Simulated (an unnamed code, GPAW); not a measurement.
# Work function of a 7-layer slab of Nb(110) at several levels

Wanted: work functions and dipole of a 7-layer slab of Nb(110), with the cost of each level.

Main program and level: GPAW 26.7.0 and the unnamed code; unnamed-code plane waves; slab in vacuum with a dipole correction, relaxation, in the first sound run; inputs show where later runs differ.

### Step 1. Set-up

The cell holds 7 atoms: 7 Nb. Cell: a = 2.858 Å, b = 2.858 Å, c = 28.001 Å, α = 90.0°, β = 90.0°, γ = 70.5°. Vacuum lies along c.

### Step 2. Relaxation

Forces are removed first; all later runs use this geometry. The lowest 3 atoms are held at bulk positions and keep their forces.

The input, input.yaml:

```yaml
crystal:
  lattice:
    - [2.3334523779, -1.65, 0.0]
    - [2.3334523779, 1.65, 0.0]
    - [0.0, 0.0, 28.0007142675]
  atoms:
    - { symbol: Nb, position: [0.0, 0.0, 0.2499936228] }
    - { symbol: Nb, position: [0.5, 0.5, 0.3333290818] }
    - { symbol: Nb, position: [0.0, 0.0, 0.4166645409] }
    - { symbol: Nb, position: [0.5, 0.5, 0.5] }
    - { symbol: Nb, position: [0.0, 0.0, 0.5833354591] }
    - { symbol: Nb, position: [0.5, 0.5, 0.6666709182] }
    - { symbol: Nb, position: [0.0, 0.0, 0.7500063772] }
kpoints:
  mp_grid: { grid: [12, 12, 1] }
hamiltonian:
  xc: pbe
scf:
  occupations: { method: fermi_dirac, width: 0.1 }
efield:
  axis: 3
  dipole_correction: true
  ramp_width: 0.05
relax:
  f_tol: 0.02
  max_steps: 60
  constraints: [{ sites: [0, 1, 2] }]
output:
  write_potential: true
  write_density: true
  volumetric_format: npy
```

Run with:

```sh
dft run input.yaml --threads 4 --pin off --max-ram 8192MiB --backend cpu --events-out ev --progress --plain --runs-dir out
```

Numbers of over 12 decimals in the logs are rounded to 6 here.

The log of the run:

```text
Engine: dft, aarch64-unknown-linux-gnu
Pseudopotentials: kind: paw
Pseudopotential: Nb, paw, valence charge 13, recommended cutoff 420 eV (normal), Nb.paw
Functional definition: PBE
  parameter kappa = 0.804
  parameter beta = 0.066725
  exchange = pbe_x(kappa = kappa, mu = beta*pi^2/3)
  correlation = pbe_c(beta = beta)
Crystal: 7 atoms, lattice volume = 215.616 Å³
Basis set: ecut = 420 eV, 4219 PW (Γ), exchange–correlation on 40×40×384 points (8 copies of the dense FFT grid, shifted against one another)
Bands: 55, of which v1, the nominal top of the filled ones, is band 46 counted from 1 (45 counted from 0)
Symmetry: 4 space group operations
k-points: 43 of 144
Non-local potential: Nb, projectors of the file, l = 0: 3, l = 1: 2, l = 2: 2, l = 3: 1
PAW form: soft (Blöchl's): semilocal exchange-correlation on the pseudo side does not see the compensation charge
PAW one-centre angular grid: Nb, 590 points (default); XC on 64 Gauss nodes
Initial density: superposition of atomic densities (neutral atoms: chi_scale 0, normalization atom), corrected by the library's trained network
Initial wavefunctions: pseudopotential atomic-orbital guess
Functional: x = pbe(κ = 0.804, μ = 0.219515), c = pbe(β = 0.066725)
SCF iter   1: F=—  HF=-31864.546321 eV  |F-HF|=—  |Δ(HF+E_count)|=         —  Δρ=1.85e-2  dr2=3.62e1  ethr=1.77e-3  p=0.000 e·Å  D=4.46e-14 V/Å  ΔV_dip=-0.00 eV  dr2_dipole=2.47e-6  V_vac-E_F(+/−)=5.09/5.09 eV  ⟨swp⟩=8.2  Hψ=10760  notcnv=0
efield: sawtooth ramp at fractional position 0.9750 (placed from the atoms, in the widest stretch of the axis that holds none; the zero of the levels goes with the place), width 0.0500; the density the first Hamiltonian is built on has a dipole p = 0.000 e·Å; the dipole correction subtracts the counter field D = 4.46e-14 V/Å, which shifts the + side's vacuum level by -0.00 eV against the − side's; the planar-averaged density in the ramp window peaks in size at 2.6e-5 e/Å³
preconditioner: auto → LDOS  [metal: Δε(μ)=0.002 eV  Ē_g=3.438 eV  σ=0.100 eV  W_gap=0.00  n_scr=32 (ndim 8)  ℏωp=15.0 eV  f_vac=0.362  D(μ)=9.08/eV (n_scr^D=86)  β→1.0]
SCF iter   2: F=—  HF=-31864.141666 eV  |F-HF|=—  |Δ(HF+E_count)|=   4.05e-1  Δρ=3.02e-3  dr2=6.23e-2  ethr=1.77e-3  p=0.000 e·Å  D=1.91e-5 V/Å  ΔV_dip=-0.00 eV  dr2_dipole=3.60e-6  V_vac-E_F(+/−)=4.55/4.55 eV  ⟨swp⟩=3.1  Hψ=3065  notcnv=0  defer=1
SCF iter   3: F=—  HF=-31864.141745 eV  |F-HF|=—  |Δ(HF+E_count)|=   7.89e-5  Δρ=1.33e-3  dr2=1.04e-2  ethr=6.85e-5  p=-0.000 e·Å  D=-7.76e-8 V/Å  ΔV_dip=0.00 eV  dr2_dipole=3.37e-9  V_vac-E_F(+/−)=4.55/4.55 eV  ⟨swp⟩=2.5  Hψ=4069  notcnv=0  defer=1
SCF iter   4: F=—  HF=-31864.140823 eV  |F-HF|=—  |Δ(HF+E_count)|=   9.22e-4  Δρ=3.31e-4  dr2=7.48e-4  ethr=1.14e-5  p=0.000 e·Å  D=2.90e-6 V/Å  ΔV_dip=-0.00 eV  dr2_dipole=6.98e-9  V_vac-E_F(+/−)=4.54/4.54 eV  ⟨swp⟩=2.1  Hψ=3695  notcnv=0  defer=1
SCF iter   5: F=—  HF=-31864.140804 eV  |F-HF|=—  |Δ(HF+E_count)|=   1.88e-5  Δρ=9.65e-5  dr2=6.57e-5  ethr=8.22e-7  p=0.000 e·Å  D=6.64e-7 V/Å  ΔV_dip=-0.00 eV  dr2_dipole=1.19e-11  V_vac-E_F(+/−)=4.54/4.54 eV  ⟨swp⟩=2.7  Hψ=4024  notcnv=0  defer=1
SCF iter   6: F=-31864.140800 eV  HF=-31864.140801 eV  |F-HF|=4.14e-7  |Δ(HF+E_count)|=   3.62e-6  Δρ=3.22e-5  dr2=3.30e-6  ethr=1.10e-8  p=0.000 e·Å  D=3.86e-7 V/Å  ΔV_dip=-0.00 eV  dr2_dipole=1.44e-10  V_vac-E_F(+/−)=4.54/4.54 eV  ⟨swp⟩=13.0  Hψ=23918  notcnv=0
SCF 1 converged in 6 iterations: F = -31864.140800 eV  dr2 = 3.30e-6
  greatest PAW one-centre occupation: 0.998 electrons in one spin orbital (limit 2), on the Nb atom at site 1 (counted from 0), in its partial waves of l = 0
relax step   1: F+E_penalty+E_count = -31864.14080022 eV  Δ(F+E_penalty+E_count) = +0.000e0 eV  max|allowed force component| = 3.832e-1 eV/Å  Δτ_max = 0.0000 Å  (6 SCF iters, dr2 threshold 1.00e-5 eV, accepted)
Initial density: handed on by an earlier stage of this run
Initial wavefunctions: those handed on with the density
iter 1 solved again at ethr=2.78e-3 eV; its pass at ethr=3.10e-3 eV (dr2=2.53e0 eV) is discarded
SCF iter   1: F=—  HF=-31864.186905 eV  |F-HF|=—  |Δ(HF+E_count)|=         —  Δρ=8.81e-3  dr2=2.92e0  ethr=2.78e-3  p=0.000 e·Å  D=8.66e-7 V/Å  ΔV_dip=-0.00 eV  dr2_dipole=9.64e-1  V_vac-E_F(+/−)=4.53/4.53 eV  ⟨swp⟩=1.2  Hψ=7698  notcnv=0
efield: sawtooth ramp at fractional position 0.9750 (handed on by an earlier solve), width 0.0500; the density the first Hamiltonian is built on has a dipole p = 0.000 e·Å; the dipole correction subtracts the counter field D = 8.66e-7 V/Å, which shifts the + side's vacuum level by -0.00 eV against the − side's; the planar-averaged density in the ramp window peaks in size at 8.3e-6 e/Å³
preconditioner: auto → LDOS  [metal: Δε(μ)=0.021 eV  Ē_g=3.370 eV  σ=0.100 eV  W_gap=0.05  n_scr=32 (ndim 8)  ℏωp=15.0 eV  f_vac=0.363  D(μ)=9.94/eV (n_scr^D=102)  β→1.0]
SCF iter   2: F=—  HF=-31864.138073 eV  |F-HF|=—  |Δ(HF+E_count)|=   4.88e-2  Δρ=2.96e-3  dr2=6.85e-2  ethr=2.78e-3  p=0.006 e·Å  D=4.65e-3 V/Å  ΔV_dip=-0.13 eV  dr2_dipole=9.45e-4  V_vac-E_F(+/−)=4.40/4.54 eV  ⟨swp⟩=2.7  Hψ=2795  notcnv=0
SCF iter   3: F=—  HF=-31864.138862 eV  |F-HF|=—  |Δ(HF+E_count)|=   7.89e-4  Δρ=2.20e-3  dr2=3.45e-2  ethr=7.52e-5  p=0.002 e·Å  D=2.05e-3 V/Å  ΔV_dip=-0.06 eV  dr2_dipole=6.59e-4  V_vac-E_F(+/−)=4.48/4.54 eV  ⟨swp⟩=2.9  Hψ=4724  notcnv=0
SCF iter   4: F=—  HF=-31864.132142 eV  |F-HF|=—  |Δ(HF+E_count)|=   6.72e-3  Δρ=3.54e-4  dr2=8.55e-4  ethr=3.79e-5  p=0.004 e·Å  D=3.46e-3 V/Å  ΔV_dip=-0.10 eV  dr2_dipole=1.36e-8  V_vac-E_F(+/−)=4.44/4.54 eV  ⟨swp⟩=2.0  Hψ=4052  notcnv=0
SCF iter   5: F=—  HF=-31864.132086 eV  |F-HF|=—  |Δ(HF+E_count)|=   5.65e-5  Δρ=9.89e-5  dr2=6.21e-5  ethr=9.39e-7  p=0.004 e·Å  D=3.29e-3 V/Å  ΔV_dip=-0.09 eV  dr2_dipole=5.56e-6  V_vac-E_F(+/−)=4.45/4.54 eV  ⟨swp⟩=3.1  Hψ=4041  notcnv=0
SCF iter   6: F=—  HF=-31864.132093 eV  |F-HF|=—  |Δ(HF+E_count)|=   7.23e-6  Δρ=3.16e-5  dr2=1.23e-5  ethr=1.01e-8  p=0.004 e·Å  D=3.30e-3 V/Å  ΔV_dip=-0.09 eV  dr2_dipole=9.12e-6  V_vac-E_F(+/−)=4.45/4.54 eV  ⟨swp⟩=12.7  Hψ=21739  notcnv=0
SCF iter   7: F=-31864.132094 eV  HF=-31864.132094 eV  |F-HF|=1.03e-7  |Δ(HF+E_count)|=   9.46e-7  Δρ=8.48e-6  dr2=2.56e-7  ethr=1.01e-8  p=0.004 e·Å  D=3.32e-3 V/Å  ΔV_dip=-0.09 eV  dr2_dipole=7.60e-8  V_vac-E_F(+/−)=4.45/4.54 eV  ⟨swp⟩=11.7  Hψ=19752  notcnv=0
SCF 2 converged in 7 iterations: F = -31864.132094 eV  dr2 = 2.56e-7
  greatest PAW one-centre occupation: 0.998 electrons in one spin orbital (limit 2), on the Nb atom at site 5 (counted from 0), in its partial waves of l = 0
[...]
efield: sawtooth ramp at fractional position 0.9750 (handed on by an earlier solve), width 0.0500; the density the first Hamiltonian is built on has a dipole p = 0.004 e·Å; the dipole correction subtracts the counter field D = 3.32e-3 V/Å, which shifts the + side's vacuum level by -0.09 eV against the − side's; the planar-averaged density in the ramp window peaks in size at 8.2e-6 e/Å³
preconditioner: auto → LDOS  [metal: Δε(μ)=0.020 eV  Ē_g=3.371 eV  σ=0.100 eV  W_gap=0.05  n_scr=32 (ndim 8)  ℏωp=15.0 eV  f_vac=0.361  D(μ)=9.22/eV (n_scr^D=90)  β→1.0]
SCF iter   2: F=—  HF=-31864.156597 eV  |F-HF|=—  |Δ(HF+E_count)|=   1.42e-2  Δρ=1.34e-3  dr2=2.08e-2  ethr=9.04e-4  p=0.001 e·Å  D=9.74e-4 V/Å  ΔV_dip=-0.03 eV  dr2_dipole=4.94e-3  V_vac-E_F(+/−)=4.51/4.54 eV  ⟨swp⟩=1.8  Hψ=2443  notcnv=0
SCF iter   3: F=—  HF=-31864.156894 eV  |F-HF|=—  |Δ(HF+E_count)|=   2.97e-4  Δρ=9.96e-4  dr2=7.30e-3  ethr=2.29e-5  p=0.003 e·Å  D=2.43e-3 V/Å  ΔV_dip=-0.07 eV  dr2_dipole=6.05e-4  V_vac-E_F(+/−)=4.47/4.54 eV  ⟨swp⟩=2.2  Hψ=4298  notcnv=0
SCF iter   4: F=—  HF=-31864.155600 eV  |F-HF|=—  |Δ(HF+E_count)|=   1.29e-3  Δρ=1.56e-4  dr2=1.71e-4  ethr=8.03e-6  p=0.002 e·Å  D=1.60e-3 V/Å  ΔV_dip=-0.04 eV  dr2_dipole=3.25e-5  V_vac-E_F(+/−)=4.49/4.54 eV  ⟨swp⟩=2.0  Hψ=4077  notcnv=0
SCF iter   5: F=—  HF=-31864.155582 eV  |F-HF|=—  |Δ(HF+E_count)|=   1.88e-5  Δρ=5.12e-5  dr2=2.43e-5  ethr=1.87e-7  p=0.002 e·Å  D=1.64e-3 V/Å  ΔV_dip=-0.05 eV  dr2_dipole=5.29e-6  V_vac-E_F(+/−)=4.49/4.54 eV  ⟨swp⟩=3.1  Hψ=4200  notcnv=0
SCF iter   6: F=—  HF=-31864.155591 eV  |F-HF|=—  |Δ(HF+E_count)|=   9.37e-6  Δρ=1.87e-5  dr2=2.51e-6  ethr=2.67e-8  p=0.002 e·Å  D=1.60e-3 V/Å  ΔV_dip=-0.04 eV  dr2_dipole=7.14e-7  V_vac-E_F(+/−)=4.49/4.54 eV  ⟨swp⟩=1.7  Hψ=2690  notcnv=0
SCF iter   7: F=-31864.155591 eV  HF=-31864.155591 eV  |F-HF|=1.47e-8  |Δ(HF+E_count)|=   6.17e-8  Δρ=4.17e-6  dr2=5.08e-8  ethr=1.10e-10  p=0.002 e·Å  D=1.57e-3 V/Å  ΔV_dip=-0.04 eV  dr2_dipole=4.94e-9  V_vac-E_F(+/−)=4.50/4.54 eV  ⟨swp⟩=10.0  Hψ=20186  notcnv=0
SCF 3 converged in 7 iterations: F = -31864.155591 eV  dr2 = 5.08e-8
relax step   3: F+E_penalty+E_count = -31864.15559102 eV  Δ(F+E_penalty+E_count) = -1.479e-2 eV  max|allowed force component| = 2.984e-2 eV/Å  Δτ_max = 0.0550 Å  (7 SCF iters, accepted)
SCF iter   1: F=—  HF=-31864.155720 eV  |F-HF|=—  |Δ(HF+E_count)|=         —  Δρ=2.98e-4  dr2=1.19e-3  ethr=4.98e-5  p=0.002 e·Å  D=1.57e-3 V/Å  ΔV_dip=-0.04 eV  dr2_dipole=1.15e-4  V_vac-E_F(+/−)=4.49/4.54 eV  ⟨swp⟩=1.3  Hψ=3125  notcnv=0
efield: sawtooth ramp at fractional position 0.9750 (handed on by an earlier solve), width 0.0500; the density the first Hamiltonian is built on has a dipole p = 0.002 e·Å; the dipole correction subtracts the counter field D = 1.57e-3 V/Å, which shifts the + side's vacuum level by -0.04 eV against the − side's; the planar-averaged density in the ramp window peaks in size at 8.2e-6 e/Å³
preconditioner: auto → LDOS  [metal: Δε(μ)=0.003 eV  Ē_g=3.361 eV  σ=0.100 eV  W_gap=0.01  n_scr=32 (ndim 8)  ℏωp=15.0 eV  f_vac=0.360  D(μ)=9.40/eV (n_scr^D=90)  β→1.0]
SCF iter   2: F=—  HF=-31864.155676 eV  |F-HF|=—  |Δ(HF+E_count)|=   4.43e-5  Δρ=1.03e-4  dr2=9.41e-5  ethr=1.31e-6  p=0.002 e·Å  D=1.41e-3 V/Å  ΔV_dip=-0.04 eV  dr2_dipole=2.07e-5  V_vac-E_F(+/−)=4.50/4.54 eV  ⟨swp⟩=1.6  Hψ=2911  notcnv=0
SCF iter   3: F=—  HF=-31864.155687 eV  |F-HF|=—  |Δ(HF+E_count)|=   1.11e-5  Δρ=4.84e-5  dr2=2.02e-5  ethr=1.03e-7  p=0.002 e·Å  D=1.48e-3 V/Å  ΔV_dip=-0.04 eV  dr2_dipole=2.52e-6  V_vac-E_F(+/−)=4.50/4.54 eV  ⟨swp⟩=2.1  Hψ=4097  notcnv=0
SCF iter   4: F=—  HF=-31864.155684 eV  |F-HF|=—  |Δ(HF+E_count)|=   2.63e-6  Δρ=1.09e-5  dr2=7.00e-7  ethr=2.22e-8  p=0.002 e·Å  D=1.44e-3 V/Å  ΔV_dip=-0.04 eV  dr2_dipole=3.60e-7  V_vac-E_F(+/−)=4.50/4.54 eV  ⟨swp⟩=2.3  Hψ=3740  notcnv=0
SCF iter   5: F=-31864.155684 eV  HF=-31864.155684 eV  |F-HF|=7.56e-8  |Δ(HF+E_count)|=   1.69e-7  Δρ=3.79e-6  dr2=7.73e-8  ethr=1.10e-10  p=0.002 e·Å  D=1.44e-3 V/Å  ΔV_dip=-0.04 eV  dr2_dipole=3.17e-8  V_vac-E_F(+/−)=4.50/4.54 eV  ⟨swp⟩=11.1  Hψ=18733  notcnv=0
SCF 4 converged in 5 iterations: F = -31864.155684 eV  dr2 = 7.73e-8
relax step   4: F+E_penalty+E_count = -31864.15568418 eV  Δ(F+E_penalty+E_count) = -9.316e-5 eV  max|allowed force component| = 2.119e-3 eV/Å  Δτ_max = 0.0058 Å  (5 SCF iters, accepted)
NSCF: frozen V_eff on 43 k-points
the band table was solved once a step of the walk had ended and its energy, with any forces and stress, was formed, with the checks that follow a solve (12476 applications of the Hamiltonian). They found nothing against the state; the energy, forces and stress were not computed again (output.eigenvalues in the input reference)
WARN: The output density's exchange-correlation potential varies sharply where the density is thin. Do not read a vacuum level from v_tot or v_xc, or from such a field of the output density. On a cell that repeats whose density bears no net charge and no dipole along the vacuum's axis use v_es (v_loc + v_h of the components); under efield.dipole_correction with no amplitude use v_es + v_field, which holds any externa [...]
SCF converged after 5 iterations
Free energy (F): -31864.155684 eV
Harris-Foulkes:  -31864.155684 eV  (|F-HF|=7.56e-8)
Internal energy: -31863.843262 eV  (E = F + TS)
E sigma→0 (E₀):  -31863.999473 eV
Entropy (-TS):   -0.312422 eV (-44.632 meV/atom)
Fermi energy:    8.682870 eV
Dipole field:    D = 0.001210 V/Å  (p = 0.001442 e·Å, saw-weighted, corrected)
Work function:   Φ+ = 4.5023 eV   Φ− = 4.5362 eV
Levels:          The Fermi level and band energies are counted from a zero that moves with the ramp; work functions are not
--- Per-component energies (eV) ---
  E_band       = -1305.533206
  E_kinetic    = 2760.620337
  E_local      = -84917.138765  (includes V_loc(G=0)·N_el)
  E_nonlocal   = 841.542362
  E_hartree    = 41125.627146
  E_xc         = -1226.538148
  E_vxc        = -1487.612571  (∫ρ·V_xc dr)
  E_paw        = -21514.327194  (= ΣΔE_a)
  E_vpaw       = -754.220121  (= ΣTr[D̂ρ^β])
  E_aug_tail   = 0.000048  (compensation charges beyond the density's cutoff)
  E_efield     = 0.000001  (sawtooth field / dipole correction)
  E_vefield    = -0.001089  (∫n·V_field dr)
  E_ewald      = 31066.370952
  E_smearing   = -0.312422  (= −TS)
  E_closure    = 0.000000  (closes the sum)
  Σ components = -31864.155684   (vs F -31864.155684, Δ=0.00e0)
--- Forces (eV/Å), atoms counted from 1 ---
  atom   1  Nb     0.00000000     0.00000000     0.31136579
  atom   2  Nb     0.00000000     0.00000000    -0.37906401
  atom   3  Nb     0.00000000     0.00000000     0.06714424
  atom   4  Nb     0.00000000     0.00000000    -0.00020533
  atom   5  Nb     0.00000000     0.00000000     0.00211851
  atom   6  Nb     0.00000000     0.00000000    -0.00139680
  atom   7  Nb     0.00000000     0.00000000     0.00004862
  max |Σ_I F_I| component: 1.10e-5 eV/Å
--- Band table (eV; the first three rows and the last of 43) ---
  k-point 0: bands = [... 42 lower, 8.6187, 8.7156, 8.7992, 8.9055, 8.9658, 9.1844, 9.2151, 9.5533, ... 5 higher]
  k-point 1: bands = [... 42 lower, 8.5029, 8.5808, 8.7363, 8.8188, 8.9300, 9.0801, 9.2371, 9.6062, ... 5 higher]
  k-point 2: bands = [... 42 lower, 8.3011, 8.3082, 8.4191, 8.5469, 8.6800, 8.9058, 9.2222, 9.5548, ... 5 higher]
  k-point 42: bands = [... 42 lower, 8.3925, 9.3596, 9.5289, 10.4081, 10.4574, 10.8072, 10.9029, 11.0224, ... 5 higher]
--- Relaxed structure (4 steps of the walk, 3 accepted, 0 SCFs on fresh bases) ---
  F+E_penalty+E_count = -31864.15568418 eV   max|allowed force component| = 2.119e-3 eV/Å
  atoms:
    - { symbol: Nb, position: [0.0, 0.0, 0.2499936228] }
    - { symbol: Nb, position: [0.5, 0.5, 0.3333290818] }
    - { symbol: Nb, position: [0.0, 0.0, 0.4166645409] }
    - { symbol: Nb, position: [0.5, 0.5, 0.500546] }
    - { symbol: Nb, position: [0.0, 0.0, 0.584264] }
    - { symbol: Nb, position: [0.5, 0.5, 0.668617] }
    - { symbol: Nb, position: [0.0, 0.0, 0.749063] }
```

Run time: 49 s. Hardware: 4 threads of Arm Neoverse V1, shared host; peak memory 0.74 GiB; 3.2 min of CPU time.

Step by step:

| step | energy less that of the first step (eV) | largest force component (eV/Å) |
| --- | --- | --- |
| 1 | 0.0000 | 0.3832 |
| 2 | 0.0087 | 0.5322 |
| 3 | -0.0148 | 0.0298 |
| 4 | -0.0149 | 0.0021 |

Relaxation step 2 was tried and not accepted.

Forces are held to the 4 operations that the run works with; a distortion that breaks them can't arise in this run.

The atoms that moved most (Å):

| atom | dx | dy | dz | length |
| --- | --- | --- | --- | --- |
| Nb6 | 0.000 | 0.000 | 0.054 | 0.054 |
| Nb7 | 0.000 | 0.000 | -0.026 | 0.026 |
| Nb5 | 0.000 | 0.000 | 0.026 | 0.026 |
| Nb4 | 0.000 | 0.000 | 0.015 | 0.015 |

Numbers from this step:

| Quantity | Value |
| --- | --- |
| free energy | -31864.1557 eV |
| smearing term TS | 0.3124 eV |
| symmetry operations | 4 |
| upper work function | 4.502 eV |
| lower work function | 4.536 eV |
| dipole along the normal | 0.001442 e·Å |
| dipole field | 0.001210 V/Å |
| vacuum level above | 13.19 eV |
| vacuum level below | 13.22 eV |

The electrostatic potential energy of an electron (with the applied field's), less the Fermi level, planar mean oscillates, so the rows of the table below give means over windows of 2.33 Å about each position, cut where the curve ends. Its maxima inside the range that stand out by 2 % of the span (Å: eV): 8.2: -1.11, 10.5: -1.16, 12.8: -1.06, 15.2: -1.09, 17.5: -0.994, 19.8: -1.79. Its minima: 7.0: -21.8, 9.3: -21.6, 11.7: -21.6, 14.0: -21.6, 16.3: -21.6, 18.7: -21.5, 21.0: -21.8.

Table of electrostatic potential energy of an electron (with the applied field's), less the Fermi level, planar mean by z; means over each step:

z (Å), electrostatic potential energy of an electron (with the applied field's), less the Fermi level, planar mean (eV) and a bar from the least value:
```
     1.17        4.5 ##############################
     3.50        4.5 ##############################
     5.83       -4.0 ##############
     8.16      -10.9 ##
    10.48      -10.9 ##
    12.82      -10.8 ##
    15.14      -10.8 ##
    17.48      -10.6 ##
    19.80      -11.8 
    22.13       -4.1 ##############
    24.46        4.4 ##############################
    26.80        4.5 ##############################
```

The valence density, planar mean oscillates, so the rows of the table below give means over windows of 2.33 Å about each position, cut where the curve ends. Its maxima inside the range that stand out by 2 % of the span (Å: e/Å³): 7.0: 1.29, 9.3: 1.29, 11.7: 1.29, 14.0: 1.29, 16.3: 1.29, 18.7: 1.28, 21.0: 1.29. Its minima: 8.2: 0.261, 10.5: 0.258, 12.8: 0.253, 15.2: 0.255, 17.5: 0.251, 19.8: 0.287.

The valence density, planar mean by z; means over each step:

z (Å), valence density, planar mean (e/Å³) and a bar:
```
     1.17       0.00 
     3.50       0.00 
     5.83       0.35 ##############
     8.16       0.72 ############################
    10.48       0.72 ############################
    12.82       0.71 ############################
    15.14       0.72 ############################
    17.48       0.71 ############################
    19.80       0.77 ##############################
    22.13       0.36 ##############
    24.46       0.00 
    26.80       0.00
```

The relaxation lowered the energy of the cell by 0.0149 eV.

[end of part 1 of 3]

[Logs are printed without paths, hosts, clocks, repeated set-up lines and the standing remarks that a program may print on its own settings, such as how far it seeks lower states.]

[Hosts, paths, dates, database ids (printed as entryN), source tags and the programs' standing remarks are cut or masked in the printed files.]
